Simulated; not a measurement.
Records of electronic-structure calculations. Some values are withheld and marked by numbers in brackets.

### F-AlN-H chair bilayer (AA) in a perpendicular field

The cell holds 8 atoms: 2 H, 2 N, 2 Al and 2 F. Its edges and angles: a = 3.146 Å, b = 3.146 Å, c = 26.470 Å, α = 90.0°, β = 90.0°, γ = 120.0°. Regions: layer 1: F-AlN-H chair, 4 atoms (1 H, 1 N, 1 Al and 1 F); layer 2: F-AlN-H chair, 4 atoms (1 H, 1 N, 1 Al and 1 F). Vacuum lies along c.

```
method                                     : plane-wave DFT, PBE-D3(BJ), built-in PAW (and 10 further levels or steps)
program                                    : unnamed code
settings of one run                        : cutoff 420 eV, 18×18×1 k-mesh, smearing width 0.05 eV, 2 layers, stack F-AlN-H chair bilayer (AA)
cost                                       : 17 runs, 20 min in all on 2 threads of AMD EPYC 7R43, shared host (the runs of this entry)
notes                                      : The program’s warnings: vacuum below Fermi and xc potential rough in thin density. Across the functionals the thickness runs from 11.59 to 12.14 Å; those runs use a coarser k-mesh, so they are to be compared with each other. There is no gap over 0.03 eV, with or without the field.
gap without field                          : none
work function, upper face                  : 11.3 eV
step between the vacuum levels             : [1]
equivalent conductor thickness, atoms held : 11.9 Å
equivalent conductor thickness, LDA        : 11.6 Å
equivalent conductor thickness, PBE        : 12.0 Å
equivalent conductor thickness, r2SCAN     : 12.1 Å
equivalent conductor thickness, HSE06      : 12.0 Å
```

Fill in the bracketed values.

[1] step between the vacuum levels (F-AlN-H chair bilayer, AA): 9.14 eV. The two faces differ: the vacuum level above lies 9.14 eV higher than the one below.

[Logs are printed without paths, hosts, clocks, repeated set-up lines and the standing remarks that a program may print on its own settings, such as how far it seeks lower states.]

[Hosts, paths, dates, database ids (printed as entryN), source tags and the programs' standing remarks are cut or masked in the printed files.]

[Maps of the electrostatic potential energy from the program leave out the sawtooth potential of an applied field or a dipole correction, so their vacuum need not be flat; planar profiles and work functions include it.]
